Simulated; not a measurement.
Entries from a set of simulations; values are calculated unless marked as measured.

### (KBr)3(NaI)1 [001] superlattice, started as rocksalt type: relaxing the cell for a phonon run

It takes space group P4/mmm (No. 123, tetragonal). The conventional cell has a = 4.597 Å, b = 4.597 Å, c = 13.149 Å, α = 90.00°, β = 90.00°, γ = 90.00°. Nearest to Br lie 1 Na at 3.21 Å and 5 K at 3.25 to 3.37 Å. Br has 6 K at 3.22 to 3.25 Å nearest. Nearest to I lie 4 Na at 3.25 Å and 2 K at 3.35 Å. K has 5 Br at 3.22 to 3.25 Å and 1 I at 3.35 Å nearest. K has 6 Br at 3.25 to 3.37 Å nearest. Nearest to Na lie 2 Br at 3.21 Å and 4 I at 3.25 Å. Farther neighbours and most contacts between anions are not listed.

```xyz
8
Lattice="3.2508 3.2508 0.0000 -3.2508 3.2508 0.0000 0.0000 0.0000 13.1492" Properties=species:S:1:pos:R:3 pbc="T T T"
Br    0.0000    3.2508   -0.0788
Br    3.2508    3.2508    3.2873
Br    0.0000    3.2508    6.6534
I     3.2508    3.2508    9.8619
K     0.0000    0.0000    0.0641
K     0.0000    3.2508    3.2873
K     0.0000    0.0000    6.5105
Na    0.0000    3.2508    9.8619
```

```yaml
method: DFT PBEsol, scalar-relativistic, plane waves, PAW
program: unnamed code
settings_of_one_run: cutoff 420 eV, 4×4×2 k-mesh, fixed occupations
cost: 3 runs, 12 s in all on 8 threads of Arm Neoverse V2, shared host (the runs of this entry)
notes: The structure was built from a prototype and need not be the compound’s stable phase. Spin-orbit coupling is left out, which can matter for the heavy elements here. The starting cell was built on a prototype and not taken from a measurement, so the phase need not exist.
space_group_after_relaxation_within_0p01_a: P4/mmm
lattice_constant_a: 4.597 Å
lattice_constant_b: 4.597 Å
lattice_constant_c: 13.149 Å
volume_per_atom: 34.7 Å³
gap_on_the_k_mesh: 3.84 eV
```

The largest force component left is 0.59 meV/Å and the pressure is -0.001 GPa, within the tolerances set. The cell now holds 34.74 Å³/atom. The relaxation keeps the symmetry of its start, so it says nothing on stability against lower symmetry.

[Logs are printed without paths, hosts, clocks, repeated set-up lines and the standing remarks that a program may print on its own settings, such as how far it seeks lower states.]

[Hosts, paths, dates, database ids (printed as entryN), source tags and the programs' standing remarks are cut or masked in the printed files.]
